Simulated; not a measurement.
Entries from a set of simulations; values are calculated unless marked as measured.

**A hypothetical structure for ZnGe3P4**

Symmetry: I-42m, No. 121, tetragonal system. The conventional cell has a = 5.848 Å, b = 5.848 Å, c = 9.917 Å, α = 90.00°, β = 90.00°, γ = 90.00°. Nearest to Ge lie 4 P at 2.40 Å. Ge has 4 P at 2.41 Å nearest. Zn has 4 P at 2.43 Å nearest. Nearest to P lie 3 Ge at 2.40 to 2.41 Å and 1 Zn at 2.43 Å. Farther neighbours are not listed.

```
Ge Zn P
1.0
    -2.92417    2.92417    4.95848
     2.92417   -2.92417    4.95848
     2.92417    2.92417   -4.95848
Ge Zn P
3 1 4
Direct
  0.75000 0.25000 0.50000
  0.25000 0.75000 0.50000
  0.50000 0.50000 0.00000
  0.00000 0.00000 0.00000
  0.37834 0.37834 0.50360
  0.12527 0.62166 0.00000
  0.87473 0.87473 0.49640
  0.62166 0.12527 0.00000
```

| Quantity | Value |
| --- | --- |
| method | DFT, PBE, plane-wave PAW, files of the set soft_1, scalar-relativistic, no spin, cell and ions relaxed at zero pressure; PAW set soft_1 (and 1 further level or step) |
| program | unnamed code |
| settings of one run | cutoff 420 eV, 7×7×7 k-mesh, Fermi-Dirac occupations, smearing width 0.05 eV, PAW set soft 1 |
| cost | 2 runs, 2.4 min in all on 4 threads of AMD EPYC 7R13 (Zen 3), shared host (the runs of this entry) |
| notes | Bands cross the Fermi level, so it is a metal or semimetal at this level. |
| space group, relaxed | I-42m |
| conventional cell | a = 5.848, b = 5.848, c = 9.917 Å; α = 90.0°, β = 90.0°, γ = 90.0° |
| volume per atom | 21.20 Å³ (guess 19.37) |

ZnGe3P4 relaxes to I-42m with a = 5.848, b = 5.848 and c = 9.917 Å. The guessed volume was 9 % too small.

[Logs are printed without paths, hosts, clocks, repeated set-up lines and the standing remarks that a program may print on its own settings, such as how far it seeks lower states.]

[Hosts, paths, dates, database ids (printed as entryN), source tags and the programs' standing remarks are cut or masked in the printed files.]
